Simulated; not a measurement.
# Calculated records

```
! title: Hf2CF2 MXene monolayer in a perpendicular field
! method: plane-wave DFT, PBE-D3(BJ), built-in PAW (set soft_1); PAW set soft_1 (and 1 further level or step)
! program: unnamed code
! settings of one run: cutoff 420 eV, 18×18×1 k-mesh, smearing width 0.02585 eV, 1 layers, stack Hf2CF2 MXene monolayer, PAW set soft 1
! cost: 4 runs, 4.1 min in all on 2 threads of Arm Neoverse V1, shared host (the runs of this entry)
! notes: The program’s warnings: bands unlocked at the loops exit and xc potential rough in thin density. The main runs have no spin polarisation; a magnetic state could lie lower and would change these results. Spin-orbit coupling is left out, which matters for the bands of elements this heavy. The MXene’s terminations sit over the metal atoms of its far layer; the site over carbon or nitrogen, which some compounds prefer, was not run.
! gap without field: none
! work function, upper face: 3.61 eV
! equivalent conductor thickness, atoms held: 5.31 Å
CELL_PARAMETERS angstrom
3.25595 0.00000 0.00000
-1.62798 2.81974 0.00000
0.00000 0.00000 23.11387
ATOMIC_POSITIONS crystal
F 0.33333 0.66667 0.38938
Hf 0.66667 0.33333 0.44798
C 0.00000 0.00000 0.50000
Hf 0.33333 0.66667 0.55202
F 0.66667 0.33333 0.61062
```

[Logs are printed without paths, hosts, clocks, repeated set-up lines and the standing remarks that a program may print on its own settings, such as how far it seeks lower states.]

[Hosts, paths, dates, database ids (printed as entryN), source tags and the programs' standing remarks are cut or masked in the printed files.]

[Maps of the electrostatic potential energy from the program leave out the sawtooth potential of an applied field or a dipole correction, so their vacuum need not be flat; planar profiles and work functions include it.]
